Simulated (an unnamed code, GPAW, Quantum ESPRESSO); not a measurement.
## Simulated XPS, UPS and emission spectra of Tl

What would valence photoemission of Tl look like, and what sets its shape? Spin–orbit coupling is left out of the bands throughout.

Main program and level: unnamed code, Quantum ESPRESSO 7.5 and GPAW 26.7.0; DFT, LDA, plane-wave PAW, default files, scalar-relativistic, in the first sound run; inputs show where later runs differ.

**1. Starting point**

It takes space group P6_3/mmc (No. 194, hexagonal). Conventional cell: a = 3.456 Å, b = 3.456 Å, c = 5.525 Å, α = 90.00°, β = 90.00°, γ = 120.00°. Nearest to Tl lie 12 Tl at 3.41 to 3.46 Å.

**2. Self-consistent run, DOS and bands**

First the ground state, then the DOS by atom and shell, which the cross sections turn into spectra. The DOS is taken on a denser mesh than the density.

Input file input.yaml:

```yaml
crystal:
  lattice:
    - [3.456, 0.0, 0.0]
    - [-1.728, 2.9929837955, 0.0]
    - [0.0, 0.0, 5.525]
  atoms:
    - { symbol: Tl, position: [0.6666666667, 0.3333333333, 0.75] }
    - { symbol: Tl, position: [0.3333333333, 0.6666666667, 0.25] }
kpoints:
  mp_grid: { grid: [12, 12, 8] }
  band_path:
    path:
      - [[0.0, 0.0, 0.0], [0.5, 0.0, 0.0], [0.333333, 0.333333, 0.0], [0.0, 0.0, 0.0], [0.0, 0.0, 0.5], [0.5, 0.0, 0.5], [0.333333, 0.333333, 0.5], [0.0, 0.0, 0.5]]
      - [[0.5, 0.0, 0.5], [0.5, 0.0, 0.0]]
      - [[0.333333, 0.333333, 0.5], [0.333333, 0.333333, 0.0]]
    npoints: 10
scf:
  occupations: { method: fermi_dirac, width: 0.05 }
  n_extra_bands: 8
hamiltonian:
  xc: lda
  pseudopotentials: { kind: paw }
output:
  forces: true
  stress: true
  dos:
    projected: true
    de: 0.05
    e_range: [-30, 12]
    nscf_kmesh: { grid: [24, 24, 12] }
  fatbands: true
```

Command:

```
dft run input.yaml --threads 2 --pin off --max-ram 6144MiB --backend cpu --events-out ev --progress --plain --runs-dir out
```

Numbers of over 12 decimals in the logs are rounded to 6 here.

Log:

```text
scf.n_extra_bands = 8 over 13 filled bands (N_el = 26.0): the run solves 21 bands
Engine: dft, aarch64-unknown-linux-gnu
Pseudopotentials: kind: paw
Pseudopotential: Tl, paw, valence charge 13, recommended cutoff 420 eV (normal), Tl.paw
Functional definition: SPW92
  exchange = slater_x
  correlation = pw_c
Crystal: 2 atoms, lattice volume = 57.149 Å³
Basis set: ecut = 420 eV, 1105 PW (Γ)
Bands: 21, of which v1, the nominal top of the filled ones, is band 13 counted from 1 (12 counted from 0)
Symmetry: 24 space group operations
Space group: P63/mmc (ITA 194), of the structure as read, at distance tolerance 3.9e-5 Å
k-points: 95 of 1152
Non-local potential: Tl, projectors of the file, l = 0: 2, l = 1: 2, l = 2: 2, l = 3: 1
PAW form: soft (Blöchl's): semilocal exchange-correlation on the pseudo side does not see the compensation charge
PAW frozen core: Tl, regenerated for the run's functional, and the local potential with it (the file was generated under x = pbe(κ = 0.804, μ = 0.219515), c = pbe(β = 0.066725))
PAW one-centre angular grid: Tl, 590 points (default); XC on 64 Gauss nodes
Initial density: superposition of atomic densities (neutral atoms: chi_scale 0, normalization atom), corrected by the library's trained network
Initial wavefunctions: pseudopotential atomic-orbital guess
Functional: x = slater, c = lda
SCF iter   1: F=—  HF=-22293.173941 eV  |F-HF|=—  |Δ(HF+E_count)|=         —  Δρ=4.85e-3  dr2=1.10e-2  ethr=1.77e-3  ⟨swp⟩=6.1  Hψ=10384  notcnv=0  defer=10
preconditioner: auto → Kerker (q_TF=auto, 2.393 Å⁻¹)  [metal: Δε(μ)=0.043 eV  Ē_g=16.695 eV  σ=0.050 eV  W_gap=0.21  n_scr=22 (ndim 8)  ℏωp=25.0 eV  f_vac=0.000  D(μ)=0.87/eV (n_scr^D=2)]
SCF iter   2: F=—  HF=-22293.168339 eV  |F-HF|=—  |Δ(HF+E_count)|=   5.60e-3  Δρ=2.02e-3  dr2=2.05e-3  ethr=4.24e-5  ⟨swp⟩=2.6  Hψ=3993  notcnv=0  defer=107
SCF iter   3: F=—  HF=-22293.167533 eV  |F-HF|=—  |Δ(HF+E_count)|=   8.06e-4  Δρ=2.19e-4  dr2=3.02e-5  ethr=7.87e-6  ⟨swp⟩=2.0  Hψ=2844  notcnv=0  defer=107
SCF iter   4: F=—  HF=-22293.167527 eV  |F-HF|=—  |Δ(HF+E_count)|=   6.17e-6  Δρ=6.67e-5  dr2=3.00e-6  ethr=1.16e-7  ⟨swp⟩=2.9  Hψ=3052  notcnv=0  defer=107
SCF iter   5: F=—  HF=-22293.167526 eV  |F-HF|=—  |Δ(HF+E_count)|=   7.17e-7  Δρ=1.55e-5  dr2=1.63e-7  ethr=1.15e-8  ⟨swp⟩=1.2  Hψ=1892  notcnv=0  defer=107
SCF iter   6: F=-22293.167526 eV  HF=-22293.167526 eV  |F-HF|=3.90e-9  |Δ(HF+E_count)|=  3.27e-10  Δρ=5.11e-6  dr2=1.66e-8  ethr=3.85e-10  ⟨swp⟩=8.2  Hψ=8614  notcnv=0
SCF 1 converged in 6 iterations: F = -22293.167526 eV  dr2 = 1.66e-8
  greatest PAW one-centre occupation: 0.962 electrons in one spin orbital (limit 2), on the Tl atom at site 1 (counted from 0), in its partial waves of l = 2
NSCF: frozen V_eff on 93 k-points
NSCF: frozen V_eff on 427 k-points
SCF converged after 6 iterations
Free energy (F): -22293.167526 eV
Harris-Foulkes:  -22293.167526 eV  (|F-HF|=3.90e-9)
Internal energy: -22293.160503 eV  (E = F + TS)
E sigma→0 (E₀):  -22293.164015 eV
Entropy (-TS):   -0.007023 eV (-3.512 meV/atom)
Fermi energy:    10.044967 eV
--- Per-component energies (eV) ---
  E_band       = 7.725011
  E_kinetic    = 666.763089
  E_local      = -1753.410807  (includes V_loc(G=0)·N_el)
  E_nonlocal   = 642.669635
  E_hartree    = 643.699184
  E_xc         = -457.803053
  E_vxc        = -286.103666  (∫ρ·V_xc dr)
  E_paw        = -19735.985330  (= ΣΔE_a)
  E_vpaw       = -549.591561  (= ΣTr[D̂ρ^β])
  E_aug_tail   = 0.000064  (compensation charges beyond the density's cutoff)
  E_ewald      = -2298.810164
  E_core_change = -0.283122  (= ΣΔE_core)
  E_smearing   = -0.007023  (= −TS)
  E_closure    = -0.000000  (closes the sum)
  Σ components = -22293.167526   (vs F -22293.167526, Δ=0.00e0)
--- Forces (eV/Å), atoms counted from 1 ---
  atom   1  Tl     0.00000000    -0.00000000     0.00000000
  atom   2  Tl     0.00000000     0.00000000     0.00000000
  max |Σ_I F_I| component: 3.47e-18 eV/Å
--- Stress (GPa, compression-positive) ---
       -1.637266       0.000000       0.000000
        0.000000      -1.637266       0.000000
        0.000000       0.000000      -2.057837
  P = ⅓ Tr σ = -1.7775 GPa (-17.775 kbar)
--- Band table (eV; the first three rows and the last of 95) ---
  k-point 0: bands = [... 9 lower, -0.9825, -0.0614, 4.8632, 7.1786, 17.9367, 17.9367, 20.0276, 20.0276, ... 4 higher]
  k-point 1: bands = [... 9 lower, -0.9882, 0.0240, 4.2197, 7.9918, 18.0051, 18.0051, 19.7427, 19.9432, ... 4 higher]
  k-point 2: bands = [... 9 lower, -1.0070, 0.2869, 3.1717, 9.5476, 17.6612, 18.2053, 18.2053, 19.6988, ... 4 higher]
  k-point 94: bands = [... 9 lower, -0.9718, 5.8767, 5.8767, 9.1067, 9.1067, 10.2365, 10.2365, 17.6188, ... 4 higher]
```

Run time: 12 s. Hardware: 2 threads of Arm Neoverse V1, shared host; peak memory 0.46 GiB; 24 s of CPU time.

Reading the cycles: dr2 is the Hartree energy of the density residual (eV), the measure of convergence; HF is the Harris–Foulkes estimate of the energy, which meets the free energy F at convergence.

This step gave:

* free energy: -22293.1675 eV
* energy at zero smearing: -22293.1640 eV
* smearing term TS: 0.007023 eV
* Fermi energy: 10.04 eV
* symmetry operations: 24
* pressure: -1.777 GPa
* zero of energy: Fermi level
* share of occupied states in no projected shell: 0.0014 of the occupied states in the window
* DOS at the Fermi level: 0.7912 states/eV/cell

The electronic bands at the labelled points (eV, zero at the Fermi level; # counts the bands kept):

```tsv
point	#10	#11	#12	#13	#14	#15	#16	#17
Γ	-11.02	-10.10	-5.17	-2.86	7.90	7.90	9.99	9.99
halfway	-10.99	-8.88	-4.43	-1.41	1.78	5.27	5.42	7.94
M	-10.97	-5.84	-4.75	-0.75	0.47	1.31	3.81	3.82
halfway	-10.99	-5.55	-4.53	-0.74	0.93	1.78	1.98	3.86
K	-11.01	-4.68	-4.68	-1.32	1.74	1.74	2.75	3.10
halfway	-10.99	-8.47	-4.19	-0.97	1.71	2.53	6.11	7.18
Γ	-11.02	-10.10	-5.17	-2.86	7.90	7.90	9.99	9.99
halfway	-11.04	-9.75	-6.87	-0.49	7.62	8.17	8.17	9.66
A	-11.13	-8.66	-8.66	3.32	3.32	8.88	8.88	8.88
halfway	-11.12	-7.46	-7.46	2.37	2.37	4.87	4.87	6.85
L	-10.98	-4.79	-4.79	-2.30	-2.30	5.50	5.50	6.08
halfway	-10.99	-4.56	-4.56	-1.82	-1.82	2.53	2.53	7.01
H	-11.01	-4.16	-4.16	-0.93	-0.93	0.20	0.20	7.58
halfway	-11.04	-7.07	-7.07	2.04	2.04	4.22	4.22	5.60
A	-11.13	-8.66	-8.66	3.32	3.32	8.88	8.88	8.88
jump to L	-10.98	-4.79	-4.79	-2.30	-2.30	5.50	5.50	6.08
halfway	-10.97	-5.55	-4.52	-2.11	-0.79	3.40	4.27	5.37
M	-10.97	-5.84	-4.75	-0.75	0.47	1.31	3.81	3.82
jump to H	-11.01	-4.16	-4.16	-0.93	-0.93	0.20	0.20	7.58
halfway	-11.03	-4.45	-4.45	-0.91	0.04	0.04	1.73	5.43
K	-11.01	-4.68	-4.68	-1.32	1.74	1.74	2.75	3.10
```

Of the projections kept (Tl s, Tl p, Tl d, not projected), the largest for each band there; the rest of the weight can lie on other orbitals:

```tsv
point	#10	#11	#12	#13	#14	#15	#16	#17
Γ	Tl d 1.00	Tl s 1.00	Tl s 0.95	Tl p 0.99	Tl p 0.94	Tl p 0.94	Tl p 0.86	Tl p 0.86
M	Tl d 1.00	Tl s 0.76	Tl s 0.53	Tl p 0.52	Tl p 0.78	Tl p 0.98	Tl p 0.84	Tl p 0.98
K	Tl d 1.00	Tl s 0.78	Tl s 0.78	Tl p 0.97	Tl p 0.76	Tl p 0.76	Tl p 0.98	Tl p 0.96
Γ	Tl d 1.00	Tl s 1.00	Tl s 0.95	Tl p 0.99	Tl p 0.94	Tl p 0.94	Tl p 0.86	Tl p 0.86
A	Tl d 1.00	Tl s 0.54	Tl s 0.54	Tl p 0.49	Tl p 0.49	Tl p 0.95	Tl p 0.95	Tl p 0.95
L	Tl d 1.00	Tl s 0.88	Tl s 0.88	Tl p 0.96	Tl p 0.96	Tl p 0.96	Tl p 0.96	Tl p 0.91
```

The electronic bands as a text plot (rows in eV, shown from -8.0 to 3.1 only):

```
    2.9 |     *      * *  *                         *           *
    2.4 |         * * *           *   *           *        *
    1.9 |      *   * *                       *     *           *
    1.5 |        ****  * *                       *          * * *
    1.0 |       *  *  *          *     *
    0.6 |    * * **    ***                    * *           ** *
    0.1 |               *               *      *  *        *
   -0.4 |     *        * *                                   **
   -0.8 |    * *****                     *     ***        * ****
   -1.3 |           ***         *             *            *    *
   -1.8 |   *             *                  *           *
   -2.2 |  *               *   *          ***             *
   -2.7 |**                 ***                          *
   -3.1 |
   -3.6 |              **
   -4.1 |    ***      *  *                    **             *
   -4.5 |   *   ******    *                ***  *        **** ***
   -5.0 |***        *      ****           *      *       *
   -5.5 |         **  *        *                  *       *
   -5.9 |        *     *                 *                 **
   -6.4 |       *               *       *
   -6.8 |      *        *              *           *
   -7.3 |                             *
   -7.8 |     *          *       *                  *
         Γ      M    K        Γ   A       L    H       A|L M|H  K
```

The DOS has structure finer than the step of the table below, so its rows give means over 1 eV, whole bins alone (the curve runs from -13.3 to 10.4 eV). Peaks (eV: height): total -11.5: 30.5, -11.0: 33.6; Tl 5d -11.5: 30.1, -11.0: 33.5; Tl 6p -1.0: 1.25, 0.9: 0.854, 1.6: 0.958, 7.0: 1.18; Tl 6s -11.6: 0.193, -4.2: 1.41, -0.9: 0.223.

DOS against E, zero at the Fermi level; means over each step; values in states/eV/cell:

```tsv
E (eV)	total	Tl 5d	Tl 6p	Tl 6s
-12	6.35	6.25	0.0481	0.0472
-11	13.6	13.5	0.0862	0.0257
-10	0.0943	5.1e-4	0.0232	0.0703
-9	0.318	0.00620	0.129	0.182
-8	0.452	0.0141	0.202	0.235
-7	0.582	0.0210	0.244	0.316
-6	0.792	0.0290	0.261	0.500
-5	0.905	0.0270	0.193	0.683
-4	0.857	0.0148	0.107	0.732
-3	0.00929	3.9e-5	0.00881	3.6e-4
-2	0.414	0.00434	0.369	0.0368
-1	1.12	0.0167	0.929	0.163
0	0.885	0.0109	0.671	0.188
1	1.01	0.0125	0.784	0.190
2	1.02	0.0118	0.824	0.158
3	1.06	0.0102	0.874	0.130
4	1.24	0.00931	1.05	0.102
5	1.28	0.00790	1.09	0.0756
6	1.28	0.00549	1.07	0.0568
7	1.40	0.00355	1.15	0.0345
8	0.936	0.00164	0.655	0.0180
9	1.26	9.3e-4	0.383	0.0105
```

This run's widths, added to any smearing of the DOS itself: Gaussian 0.1 eV, Lorentzian 0.2 eV. Table of intensity by binding energy, zero at the Fermi level; values in % of the maximum within 13 eV:

```tsv
binding energy (eV)	21.2 eV	60 eV	250 eV	1486.7 eV	8047.8 eV
-1	1.79	0.0242	0.124	0.0321	0.0528
0	32.5	0.0881	1.77	0.223	0.579
1	98.6	0.234	4.17	0.572	1.48
2	36.5	0.101	1.34	0.213	0.520
3	3.38	0.0536	0.461	0.0819	0.152
4	25.4	0.152	9.09	0.726	2.09
5	31.5	0.241	8.25	0.764	2.02
6	35.1	0.289	6.57	0.709	1.73
7	29.6	0.301	4.46	0.586	1.28
8	23.9	0.378	3.52	0.594	1.13
9	16.1	0.633	3.00	0.794	1.19
10	3.71	1.91	2.81	1.96	2.11
11	-	75.9	75.2	75.8	75.7
12	-	12.6	12.7	12.6	12.6
13	-	1.21	1.24	1.21	1.22
```

Maxima picked by a test of local sharpness, so broad peaks and shoulders can be missing; peaks within 0.45 eV of a curve's cut are left out. Valence peaks, by row:

```tsv
photon energy (eV)	binding energy (eV)	height (% of the maximum within 13 eV)	main shell	its share (%)
21.2	5.8	36.33	Tl 6p	67.5
21.2	4.35	42.74	Tl 6s	53.58
21.2	0.95	100	Tl 6p	96.03
60	11.5	100	Tl 5d	99.98
60	11.2	95.98	Tl 5d	99.98
250	11.5	100	Tl 5d	98.52
250	11.25	95.46	Tl 5d	99
250	4.3	13.42	Tl 6s	95.68
250	0.9	4.3	Tl 6s	51.88
1487	11.5	100	Tl 5d	99.87
1487	11.2	95.94	Tl 5d	99.91
8048	11.5	100	Tl 5d	99.6
8048	11.2	95.86	Tl 5d	99.73
```

Recipe: projected DOS times atomic cross section and asymmetry factor (linear light, 10° from the polarisation), occupied states only, Fermi edge at 300 K, a Lorentzian width of 0.2 eV growing by 0 eV per eV of binding energy, and a resolution of 0.1 eV. Curves are cut 10 eV under the photon energy, above any shell that the free atom's threshold puts out of reach, or at the lower edge of the window: 10.2 eV at 21.2 eV, 13.3 eV at 60 eV, 13.3 eV at 250 eV, 13.3 eV at 1486.7 eV and 13.3 eV at 8047.8 eV. Matrix elements of the solid and inelastic losses aren't modelled, nor non-dipole terms, which matter above 3 keV.

How the area divides among the shells (%):

```tsv
shell	21.2 eV	60 eV	250 eV	1486.7 eV	8047.8 eV
Tl 6s	19.4	0.1	26.3	2.4	7.2
Tl 6p	80.6	0.3	4.2	0.9	2.5
Tl 5d	0.0	99.6	69.5	96.7	90.3
```

Cross sections used, in Mb an electron:

```tsv
shell	21.2 eV	60 eV	250 eV	1486.7 eV	8047.8 eV
Tl 6s	0.21	0.017	0.0050	4.1e-4	2.2e-5
Tl 6p	0.60	0.036	0.0019	1.9e-4	8.7e-6
Tl 5d	-	2.0	0.011	0.0032	5.6e-5
```

At the Fermi level the DOS is 0.79 states/eV a cell, and on the broadened curves Tl 6p holds 74 % of the total there.

**3. A coarser DOS mesh**

A coarser mesh is cheaper; this run shows what it does to the DOS.

input.yaml, the sections that differ from step 2:

```yaml
kpoints:
  mp_grid: { grid: [12, 12, 8] }
output:
  forces: true
  stress: true
  dos:
    projected: true
    de: 0.05
    e_range: [-30, 12]
    nscf_kmesh: { grid: [12, 12, 6] }
# crystal, scf, hamiltonian: as in step 2
```

Log:

```text
[...]
Crystal: 2 atoms, lattice volume = 57.149 Å³
Basis set: ecut = 420 eV, 1105 PW (Γ)
Bands: 21, of which v1, the nominal top of the filled ones, is band 13 counted from 1 (12 counted from 0)
Symmetry: 24 space group operations
[...]
k-points: 95 of 1152
[...]
SCF iter   1: F=—  HF=-22293.173941 eV  |F-HF|=—  |Δ(HF+E_count)|=         —  Δρ=4.85e-3  dr2=1.10e-2  ethr=1.77e-3  ⟨swp⟩=6.1  Hψ=10384  notcnv=0  defer=10
[...]
SCF iter   6: F=-22293.167526 eV  HF=-22293.167526 eV  |F-HF|=3.90e-9  |Δ(HF+E_count)|=  3.27e-10  Δρ=5.11e-6  dr2=1.66e-8  ethr=3.85e-10  ⟨swp⟩=8.2  Hψ=8614  notcnv=0
SCF 1 converged in 6 iterations: F = -22293.167526 eV  dr2 = 1.66e-8
[...]
NSCF: frozen V_eff on 76 k-points
SCF converged after 6 iterations
Free energy (F): -22293.167526 eV
[...]
Internal energy: -22293.160503 eV  (E = F + TS)
E sigma→0 (E₀):  -22293.164015 eV
Entropy (-TS):   -0.007023 eV (-3.512 meV/atom)
Fermi energy:    10.044967 eV
[...]
--- Stress (GPa, compression-positive) ---
       -1.637266       0.000000       0.000000
        0.000000      -1.637266       0.000000
        0.000000       0.000000      -2.057837
  P = ⅓ Tr σ = -1.7775 GPa (-17.775 kbar)
--- Band table (eV; the first three rows and the last of 95) ---
  k-point 0: bands = [... 9 lower, -0.9825, -0.0614, 4.8632, 7.1786, 17.9367, 17.9367, 20.0276, 20.0276, ... 4 higher]
  k-point 1: bands = [... 9 lower, -0.9882, 0.0240, 4.2197, 7.9918, 18.0051, 18.0051, 19.7427, 19.9432, ... 4 higher]
  k-point 2: bands = [... 9 lower, -1.0070, 0.2869, 3.1717, 9.5476, 17.6612, 18.2053, 18.2053, 19.6988, ... 4 higher]
  k-point 94: bands = [... 9 lower, -0.9718, 5.8767, 5.8767, 9.1067, 9.1067, 10.2365, 10.2365, 17.6188, ... 4 higher]
```

The job ended after 4.4 s (2 threads; peak memory 0.36 GiB; 8.5 s of CPU time).

This step gave:

```yaml
dos_at_the_fermi_level: 0.7745 states/eV/cell
```

The two runs compared:

```tsv
quantity	this run	base run	difference
DOS at the Fermi level (states/eV/cell)	0.7745	0.7912	-0.0167
```

[end of part 1 of 6]

[Logs are printed without paths, hosts, clocks, repeated set-up lines and the standing remarks that a program may print on its own settings, such as how far it seeks lower states.]

[Hosts, paths, dates, database ids (printed as entryN), source tags and the programs' standing remarks are cut or masked in the printed files.]

[Maps of the electrostatic potential energy from the unnamed code leave out the sawtooth potential of an applied field or a dipole correction, so their vacuum need not be flat; work functions include it.]

[Peak lists hold at most the 14 tallest peaks of each spectrum; further lines can be left out.]
